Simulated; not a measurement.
# Simulated STM of Rh(331), part 2 of 3

What would an STM show on Rh(331) at several biases?

Plane-wave DFT, PBE, built-in PAW (the session's first sound run).

So far, work function, upper face (eV): step 2 (relaxation) 4.77.

## (3) Images and spectra

This step: plane-wave DFT, PBE, built-in PAW; Tersoff-Hamann images.

In the Tersoff-Hamann model the current follows the density of the states between the Fermi level and the bias, at the tip's place. That density is a faint tail, so the mesh is dense, empty bands are added and converged tightly, and narrow windows give the spectrum.

input.yaml reads:

```yaml
crystal:
  lattice:
    - [2.68700577, -1.1e-09, 0.0]
    - [-1.3435028825, 5.8561933006, 0.0]
    - [0.0, 0.0, 25.7177978871]
  atoms:
    - { symbol: Rh, position: [0.05263158, 0.10526316, 0.330510413] }
    - { symbol: Rh, position: [0.736842105, 0.47368421, 0.3644083304] }
    - { symbol: Rh, position: [0.42105263, 0.84210526, 0.3983062478] }
    - { symbol: Rh, position: [0.1074850171, 0.214441343, 0.4314794568] }
    - { symbol: Rh, position: [0.7924886958, 0.5849188069, 0.4667119112] }
    - { symbol: Rh, position: [0.4754198638, 0.9507195092, 0.5005817692] }
    - { symbol: Rh, position: [0.1574427674, 0.3147101126, 0.5338830796] }
    - { symbol: Rh, position: [0.8427861592, 0.6858449305, 0.5684393898] }
    - { symbol: Rh, position: [0.5306690763, 0.0610969401, 0.6044904082] }
    - { symbol: Rh, position: [0.2128505037, 0.4253326232, 0.6361489987] }
    - { symbol: Rh, position: [0.8945554473, 0.7885684307, 0.6672824904] }
kpoints:
  mp_grid: { grid: [22, 10, 1] }
hamiltonian:
  xc: pbe
scf:
  occupations: { method: fermi_dirac, width: 0.05 }
  convergence: { dr2_threshold: 1.0e-09 }
  n_extra_bands: 23
efield:
  axis: 3
  dipole_correction: true
  ramp_position: 0.97
  ramp_width: 0.06
output:
  band_densities:
    - { e_range: [-0.1, 0] }
    - { e_range: [-0.5, 0] }
    - { e_range: [-1.0, 0] }
    - { e_range: [0, 0.1] }
    - { e_range: [0, 0.5] }
    - { e_range: [0, 1.0] }
    - { e_range: [-2.0, -1.8] }
    - { e_range: [-1.8, -1.6] }
    - { e_range: [-1.6, -1.4] }
    - { e_range: [-1.4, -1.2] }
    - { e_range: [-1.2, -1.0] }
    - { e_range: [-1.0, -0.8] }
    - { e_range: [-0.8, -0.6] }
    - { e_range: [-0.6, -0.4] }
    - { e_range: [-0.4, -0.2] }
    - { e_range: [-0.2, 0.0] }
    - { e_range: [0.0, 0.2] }
    - { e_range: [0.2, 0.4] }
    - { e_range: [0.4, 0.6] }
    - { e_range: [0.6, 0.8] }
    - { e_range: [0.8, 1.0] }
    - { e_range: [1.0, 1.2] }
    - { e_range: [1.2, 1.4] }
    - { e_range: [1.4, 1.6] }
    - { e_range: [1.6, 1.8] }
    - { e_range: [1.8, 2.0] }
  band_residual_tolerance: 0.0001
  dos: { projected: true, e_range: [-5, 4] }
  write_potential: true
  write_density: true
  volumetric_format: npy
```

Launch:

```bash
dft run input.yaml --threads 4 --pin off --max-ram 6144MiB --backend cpu --events-out ev --progress --plain --runs-dir out
```

Numbers of over 12 decimals in the logs are rounded to 6 here.

What it wrote:

```text
[...]
Crystal: 11 atoms, lattice volume = 404.686 Å³
Basis set: ecut = 420 eV, 7947 PW (Γ)
Bands: 117, of which v1, the nominal top of the filled ones, is band 94 counted from 1 (93 counted from 0)
Symmetry: 1 space group operations
[...]
k-points: 112 of 220 (time reversal used)
[...]
SCF iter   1: F=—  HF=-70427.145191 eV  |F-HF|=—  |Δ(HF+E_count)|=         —  Δρ=5.86e-3  dr2=3.06e-1  ethr=1.77e-3  p=-0.005 e·Å  D=-2.07e-3 V/Å  ΔV_dip=0.05 eV  dr2_dipole=9.16e-5  V_vac-E_F(+/−)=4.59/4.53 eV  ⟨swp⟩=8.1  Hψ=60649  notcnv=0  defer=553
[...]
SCF iter  11: F=-70427.136377 eV  HF=-70427.136377 eV  |F-HF|=6.98e-10  |Δ(HF+E_count)|=   1.15e-9  Δρ=2.34e-7  dr2=2.25e-10  ethr=1.00e-12  p=-0.001 e·Å  D=-2.47e-4 V/Å  ΔV_dip=0.01 eV  dr2_dipole=3.82e-13  V_vac-E_F(+/−)=4.78/4.78 eV  ⟨swp⟩=19.5  Hψ=52419  notcnv=0
SCF 1 converged in 11 iterations: F = -70427.136377 eV  dr2 = 2.25e-10
[...]
NSCF: frozen V_eff on 28 k-points
efield: sawtooth ramp at fractional position 0.9700 (kept from the solve that this one continues, or follows in the run), width 0.0600; the density the first Hamiltonian is built on has a dipole p = -0.001 e·Å; the dipole correction subtracts the counter field D = -2.47e-4 V/Å, which shifts the + side's vacuum level by +0.01 eV against the − side's; the planar-averaged density in the ramp window peaks in size at 4.7e-6 e/Å³
WARN: The output density's exchange-correlation potential varies sharply where the density is thin. Do not read a vacuum level from v_tot or v_xc, or from such a field of the output density. On a cell that repeats whose density bears no net charge and no dipole along the vacuum's axis use v_es (v_loc + v_h of the components); under efield.dipole_correction with no amplitude use v_es + v_field, which holds any externa [...]
SCF converged after 11 iterations
Free energy (F): -70427.136377 eV
[...]
Internal energy: -70426.983918 eV  (E = F + TS)
E sigma→0 (E₀):  -70427.060147 eV
Entropy (-TS):   -0.152460 eV (-13.860 meV/atom)
Fermi energy:    5.364550 eV
Dipole field:    D = -0.000247 V/Å  (p = -0.000553 e·Å, saw-weighted, corrected)
Work function:   Φ+ = 4.7816 eV   Φ− = 4.7752 eV
[...]
--- Band table (eV; the first three rows and the last of 112) ---
  k-point 0: bands = [... 90 lower, 4.8414, 4.9596, 4.9969, 5.3422, 5.3968, 5.5752, 5.6209, 5.7109, ... 19 higher]
  k-point 1: bands = [... 90 lower, 4.8659, 4.9814, 5.1084, 5.2195, 5.2936, 5.3971, 5.5540, 5.7233, ... 19 higher]
  k-point 2: bands = [... 90 lower, 4.9035, 4.9115, 5.0808, 5.1966, 5.2260, 5.3755, 5.4798, 5.4834, ... 19 higher]
  k-point 111: bands = [... 90 lower, 5.7688, 5.8756, 5.9204, 5.9835, 6.0494, 6.0979, 6.1502, 6.2105, ... 19 higher]
--- Band densities, each state counted as filled ---
  window                                       electrons  max residual (eV)  cut levels
  e_range: [-0.1, 0]                            1.954545             3.6e-6           0
  e_range: [-0.5, 0]                            9.027273             3.6e-6           0
  e_range: [-1, 0]                             17.718182             3.6e-6           0
  e_range: [0, 0.1]                             1.790909             1.6e-5           0
  e_range: [0, 0.5]                            10.063636             3.3e-5           0
  e_range: [0, 1]                              17.236364             4.9e-5           0
  e_range: [-2, -1.8]                           3.363636             2.7e-6           0
  e_range: [-1.8, -1.6]                         3.072727             2.6e-6           0
  e_range: [-1.6, -1.4]                         3.490909             2.7e-6           0
  e_range: [-1.4, -1.2]                         3.500000             2.7e-6           0
  e_range: [-1.2, -1]                           3.336364             2.1e-6           0
  e_range: [-1, -0.8]                           3.245455             2.4e-6           0
  e_range: [-0.8, -0.6]                         3.872727             2.6e-6           0
  e_range: [-0.6, -0.4]                         3.318182             2.6e-6           0
  e_range: [-0.4, -0.2]                         3.590909             2.7e-6           0
  e_range: [-0.2, 0]                            3.690909             3.6e-6           0
  e_range: [0, 0.2]                             3.427273             2.0e-5           0
  e_range: [0.2, 0.4]                           4.181818             3.3e-5           0
  e_range: [0.4, 0.6]                           4.663636             4.6e-5           0
  e_range: [0.6, 0.8]                           3.436364             4.9e-5           0
  e_range: [0.8, 1]                             1.527273             4.5e-5           0
  e_range: [1, 1.2]                             0.600000             3.1e-5           0
  e_range: [1.2, 1.4]                           0.518182             2.9e-5           0
  e_range: [1.4, 1.6]                           0.581818             3.0e-5           0
  e_range: [1.6, 1.8]                           0.581818             3.3e-5           0
  e_range: [1.8, 2]                             0.590909             2.2e-5           0
```

Run time: 6 min. Hardware: 4 threads of Arm Neoverse V1, shared host; peak memory 5 GiB; 24 min of CPU time.

Numbers from this step:

```
energy at zero smearing   : -70427.0601 eV
work function, upper face : 4.782 eV
dipole along the normal   : -5.53e-4 e·Å
decay constant at -0.1 V  : 1.201 Å⁻¹
decay constant at -0.5 V  : 1.216 Å⁻¹
decay constant at -1 V    : 1.234 Å⁻¹
decay constant at +0.1 V  : 1.177 Å⁻¹
decay constant at +0.5 V  : 1.165 Å⁻¹
decay constant at +1 V    : 1.083 Å⁻¹
```

Tip height over the top atom over a1 and a2. Constant current at the density 1.980e-05 e/Å^3, sample bias +0.1 V.

Ten even steps from '_' (2.48 Å) to '@' (3.25 Å):
```
%%%%%%%%%%################%%%%%%%%%%
@@@@@@%%%%%%%%%%%%%%%%%%%%%%%%@@@@@@
@@@@@@@@@@@@@@@@@@@@@@@@@@@@@@@@@@@@
@@@@@@@@@@@@@@@@@@@@@@@@@@@@@@@@@@@@
@@@@@@@@@@@@@@@@@@@@@@@@@@@@@@@@@@@@
@@@@@@@@@@@@@@@@@@@@@@@@@@@@@@@@@@@@
@@@@@@@@%%%%%%%%%%%%@@@@@@@@@@@@@@@@
%%%%%%%%%%%%%%%%%%%%%%%%%%%%@@@@@@%%
%%%%##################%%%%%%%%%%%%%%
####**************##################
****++++++++++++++******************
++================++++++++++++++++++
----------------------==========----
::::::::::::::::::::::::::::::::::::
....................................
............________________________
____________________________________
__......____________________________
::::::::............................
----------------::::::::::::--------
++++++++++======================++++
****************++++++++************
####################################
```
Columns: a1 from 0 to 0.944; rows upwards: a2 from 0 to 0.978.

Tip height over the top atom over a1 and a2. Constant current at the density 3.783e-06 e/Å^3, sample bias +0.5 V.

Values in Å, 12 rows by 16 columns, each cell a mean:
```
4.61 4.61 4.61 4.60 4.60 4.60 4.59 4.59 4.59 4.59 4.60 4.60 4.60 4.60 4.61 4.61
4.68 4.68 4.68 4.67 4.67 4.67 4.67 4.67 4.67 4.67 4.67 4.67 4.68 4.68 4.68 4.68
4.70 4.70 4.70 4.69 4.69 4.69 4.69 4.69 4.69 4.69 4.69 4.70 4.70 4.70 4.70 4.70
4.67 4.67 4.67 4.66 4.66 4.66 4.66 4.66 4.66 4.66 4.67 4.67 4.67 4.67 4.67 4.67
4.59 4.59 4.59 4.58 4.58 4.58 4.58 4.58 4.59 4.59 4.59 4.59 4.60 4.60 4.60 4.59
4.47 4.46 4.46 4.46 4.46 4.46 4.46 4.46 4.47 4.47 4.47 4.47 4.47 4.47 4.47 4.47
4.32 4.31 4.31 4.31 4.31 4.31 4.31 4.32 4.32 4.32 4.32 4.32 4.32 4.32 4.32 4.32
4.18 4.18 4.18 4.18 4.18 4.18 4.18 4.18 4.18 4.18 4.18 4.18 4.18 4.18 4.18 4.18
4.14 4.14 4.14 4.14 4.14 4.14 4.14 4.13 4.13 4.13 4.13 4.13 4.13 4.13 4.14 4.14
4.22 4.22 4.22 4.22 4.22 4.22 4.21 4.21 4.21 4.21 4.21 4.21 4.21 4.21 4.22 4.22
4.37 4.37 4.37 4.37 4.37 4.36 4.36 4.36 4.36 4.36 4.36 4.36 4.36 4.37 4.37 4.37
4.52 4.52 4.52 4.52 4.51 4.51 4.51 4.51 4.51 4.51 4.51 4.51 4.51 4.52 4.52 4.52
```
Columns: a1 from 0 to 0.944; rows upwards: a2 from 0 to 0.978.

Tip height over the top atom over a1 and a2. Constant current at the density 1.458e-05 e/Å^3, sample bias +1 V.

Ten even steps from '0' (4.18 Å) to '9' (4.69 Å):
```
777777777777777777
888888888888888888
999999999999999999
999999999999999999
999999999999999999
999999999999999999
999999999999999999
999888888899999999
888888888888888888
777777777777777777
666666666666666666
444444444444444444
333333333333333333
222112222222222222
000000000000000000
000000000000000000
000000000000000000
000000000000000000
111111111111111111
222222222222222222
444444444444444444
555555555555555555
776666666666666667
```
Columns: a1 from 0 to 0.944; rows upwards: a2 from 0 to 0.978.

Tip height over the top atom over a1 and a2. Constant current at the density 3.477e-06 e/Å^3, sample bias -0.5 V.

Ten even steps from '0' (4.16 Å) to '9' (4.69 Å):
```
777777777777777777
888888888888888888
999999999999999999
999999999999999999
999999999999999999
999999999999999999
999999999999999999
999988888999999999
888888888888888888
777777777777777777
666666666666666666
444444444444444444
333333333333333333
222222222222222222
000000000111111110
000000000000000000
000000000000000000
000000000000000000
111111111111111111
222222222222222222
444444444444444444
555555555555555555
777766666666666777
```
Columns: a1 from 0 to 0.944; rows upwards: a2 from 0 to 0.978.

Density over a1 and a2. Constant height 4.5 Å over the top atom, sample bias +0.5 V.

Ten even steps from '_' (1.72 × 1e-6 e/Å³) to '@' (6.27 × 1e-6 e/Å³):
```
************************************
####################################
%%%%%%%%%%%%%%%%%%%%%%%%%%%%%%%%%%%%
@@@@@@@@@@@@@@@@@@@@@@@@@@@@@@@@@@@@
@@@@@@@@@@@@@@@@@@@@@@@@@@@@@@@@@@@@
@@@@@@@@@@@@@@@@@@@@@@@@@@@@@@@@@@@@
@@@@%%%%%%%%%%%%%%%%%%%%@@@@@@@@@@@@
%%%%##################%%%%%%%%%%%%%%
************************************
++++++++++++++++++++++++++++++++++++
==----------------==================
::::::::::::::::::::::::::::::::::::
....................................
____________________________________
____________________________________
____________________________________
____________________________________
____________________________________
____________________________________
....................................
::::::::::::::::::::::::::::::::::::
================--------============
++++++++++++++++++++++++++++++++++++
```
Columns: a1 from 0 to 0.944; rows upwards: a2 from 0 to 0.978.

Local density of states 4 A over the top atom against energy, zero at the Fermi level; values in e/(Å³ eV):

| energy (eV) | mean over the cell | over Rh (atom 11) |
| --- | --- | --- |
| -1.90 | 3.2e-6 | 4.3e-6 |
| -1.70 | 6.7e-6 | 1.1e-5 |
| -1.50 | 9.3e-6 | 1.5e-5 |
| -1.30 | 5.4e-6 | 8.0e-6 |
| -1.10 | 6.2e-6 | 9.7e-6 |
| -0.90 | 1.3e-5 | 1.8e-5 |
| -0.70 | 1.9e-5 | 2.8e-5 |
| -0.50 | 1.8e-5 | 3.1e-5 |
| -0.30 | 2.5e-5 | 4.3e-5 |
| -0.10 | 2.3e-5 | 4.1e-5 |
| -0.05 | 2.0e-5 | 3.7e-5 |
| 0.05 | 1.9e-5 | 3.0e-5 |
| 0.10 | 1.9e-5 | 3.2e-5 |
| 0.30 | 2.8e-5 | 4.9e-5 |
| 0.50 | 4.3e-5 | 7.9e-5 |
| 0.70 | 7.4e-5 | 1.2e-4 |
| 0.90 | 5.2e-5 | 8.1e-5 |
| 1.10 | 5.1e-5 | 7.4e-5 |
| 1.30 | 3.2e-5 | 5.0e-5 |
| 1.50 | 5.1e-5 | 7.8e-5 |
| 1.70 | 4.2e-5 | 6.3e-5 |
| 1.90 | 9.9e-5 | 1.7e-4 |

States from -0.5 to 0 eV. The planar mean of the window's density by height over the top atom:

| height over the top atom (Å) | planar mean of the window's density (e/Å³) |
| --- | --- |
| 1.50 | 0.00466 |
| 1.75 | 0.00260 |
| 2.00 | 0.00143 |
| 2.25 | 7.9e-4 |
| 2.50 | 4.4e-4 |
| 2.75 | 2.4e-4 |
| 3.00 | 1.3e-4 |
| 3.25 | 7.3e-5 |
| 3.50 | 4.0e-5 |
| 3.75 | 2.2e-5 |
| 4.00 | 1.2e-5 |
| 4.25 | 6.4e-6 |
| 4.50 | 3.5e-6 |
| 4.75 | 1.9e-6 |
| 5.00 | 1.0e-6 |
| 5.25 | 5.5e-7 |
| 5.50 | 3.0e-7 |
| 5.75 | 1.6e-7 |
| 6.00 | 8.9e-8 |
| 6.25 | 4.9e-8 |
| 6.50 | 2.7e-8 |
| 6.75 | 1.5e-8 |
| 7.00 | 8.2e-9 |

Projected DOS per atom over height of the atomic layer and energy from the Fermi level. Layers: Rh Rh Rh Rh Rh Rh Rh Rh Rh Rh Rh from below.

Ten even steps from '_' (0.15 states/eV) to '@' (2.61 states/eV), each cell a mean:
```
______________________
______________________
______________________
______________________
______________________
______________________
______________________
::::::::::::::::::::::
##**##############**##
####++**==++==**++####
@@**======--==++==**%%
@@##========++==++##%%
##++====++++++====++**
%%++++----====--++++##
%%**++========++++**##
@@%%##****++**++####%%
++******##%%##********
==++**++++**++++**++==
++++**==========**++++
--========--====++====
--++++**==--==++==++--
..==**##++**++##**==::
```
Columns: height of the atomic layer (Å) from 8.5 to 17.2 (not evenly spaced); rows upwards: energy from the Fermi level (eV) from -4.97 to 3.92.

Band density in the cb plane at fractional x = 0.107, with atoms of Rh within 0.2 Å of it.

Values in Å⁻³, 9 rows by 16 columns, each cell a mean:
```
0.00 0.00 0.01 0.00 0.00 0.00 0.00 0.00 0.00 0.00 0.01 0.02 0.00 0.00 0.00 0.00
0.00 0.00 0.00 0.01 0.01 0.00 0.00 0.00 0.01 0.00 0.02 0.04 0.01 0.00 0.00 0.00
0.00 0.00 0.00 0.00 0.01 0.00 0.01 0.00 0.03 0.01 0.01 0.01 0.00 0.00 0.00 0.00
0.00 0.00 0.00 0.01 0.00 0.01 0.01 0.00 0.01 0.00 0.01 0.00 0.00 0.00 0.00 0.00
0.00 0.00 0.00 0.01 0.00 0.00 0.00 0.01 0.00 0.02 0.06 0.01 0.00 0.00 0.00 0.00
0.00 0.00 0.00 0.00 0.01 0.01 0.00 0.04 0.02 0.02 0.07 0.02 0.00 0.00 0.00 0.00
0.00 0.01 0.02 0.01 0.03 0.05 0.01 0.05 0.02 0.00 0.01 0.01 0.00 0.00 0.00 0.00
0.00 0.02 0.11 0.03 0.02 0.05 0.00 0.01 0.00 0.00 0.00 0.00 0.00 0.00 0.00 0.00
0.00 0.01 0.08 0.02 0.00 0.01 0.00 0.00 0.00 0.00 0.00 0.00 0.00 0.00 0.00 0.00
```
Columns run along c (16.0 Å, from fractional 0.24 to 0.86 of the cell), rows up along b (6.0 Å). Atoms in or near the plane, at fractional coordinates: Rh at (0.33, 0.11), Rh at (0.43, 0.21), Rh at (0.53, 0.31).

Band density in the cb plane at fractional x = 0.107, with atoms of Rh within 0.2 Å of it.

Values in Å⁻³, 9 rows by 16 columns, each cell a mean:
```
0.00 0.02 0.05 0.02 0.02 0.01 0.02 0.02 0.01 0.01 0.03 0.09 0.02 0.00 0.00 0.00
0.00 0.00 0.01 0.03 0.06 0.01 0.01 0.01 0.05 0.02 0.12 0.19 0.03 0.00 0.00 0.00
0.00 0.00 0.01 0.02 0.03 0.02 0.03 0.02 0.12 0.04 0.05 0.08 0.02 0.00 0.00 0.00
0.00 0.00 0.02 0.03 0.01 0.04 0.05 0.01 0.04 0.02 0.03 0.02 0.01 0.00 0.00 0.00
0.00 0.00 0.02 0.04 0.01 0.01 0.01 0.03 0.01 0.08 0.23 0.05 0.00 0.00 0.00 0.00
0.00 0.01 0.01 0.01 0.03 0.05 0.01 0.20 0.10 0.09 0.30 0.07 0.00 0.00 0.00 0.00
0.00 0.03 0.11 0.02 0.14 0.23 0.03 0.24 0.10 0.01 0.06 0.02 0.00 0.00 0.00 0.00
0.00 0.10 0.51 0.14 0.10 0.23 0.01 0.05 0.02 0.01 0.01 0.01 0.00 0.00 0.00 0.00
0.00 0.08 0.37 0.11 0.02 0.04 0.01 0.01 0.01 0.02 0.01 0.01 0.01 0.00 0.00 0.00
```
Columns run along c (16.0 Å, from fractional 0.24 to 0.86 of the cell), rows up along b (6.0 Å). Atoms in or near the plane, at fractional coordinates: Rh at (0.33, 0.11), Rh at (0.43, 0.21), Rh at (0.53, 0.31).

Band density in the cb plane at fractional x = 0.107, with atoms of Rh within 0.2 Å of it.

Ten steps, logarithmic in the rise over the least value, from '0' (0.0 Å⁻³) to '9' (1.2 Å⁻³), each cell a mean:
```
00123455421222111333321122212345431000000000
00012233223443211333322222114667642100000000
00001111234554211222223443125778642100000000
00000111234543222222235564225777642100000000
00000112223333234432246665213555432100000000
00000122333222345542235554212333321000000000
00000123333211345532123322244333211000000000
00001123444311233322222112566653211000000000
00001123343211122113554213688874210000000000
00001122222223431125776413688874210000000000
00012232111257753236888522467764210000000000
00123455421368864336787521245542100000000000
00135788752368875224676421122321100000000000
00136899963257874212344211211111100000000000
00136899963135653111111122221111110000000000
00135788742123322222210123321222211000000000
```
Columns run along c (16.0 Å, from fractional 0.24 to 0.86 of the cell), rows up along b (6.0 Å). Atoms in or near the plane, at fractional coordinates: Rh at (0.33, 0.11), Rh at (0.43, 0.21), Rh at (0.53, 0.31).

By hand: a state at energy E under a flat barrier decays with κ = 0.512 √(barrier in eV) Å⁻¹. For the window at +0.1 V the mean barrier is 4.78 − (+0.05) = 4.73 eV, so κ = 1.11 Å⁻¹ for states at the zone centre; the fit gives 1.18 Å⁻¹. It is larger, as for states with momentum along the surface, which decay faster.

Over the biases and setpoints the corrugation runs from 0.41 to 0.95 Å.

(Part 2 of 3 ends here.)

[Logs are printed without paths, hosts, clocks, repeated set-up lines and the standing remarks that a program may print on its own settings, such as how far it seeks lower states.]

[Hosts, paths, dates, database ids (printed as entryN), source tags and the programs' standing remarks are cut or masked in the printed files.]
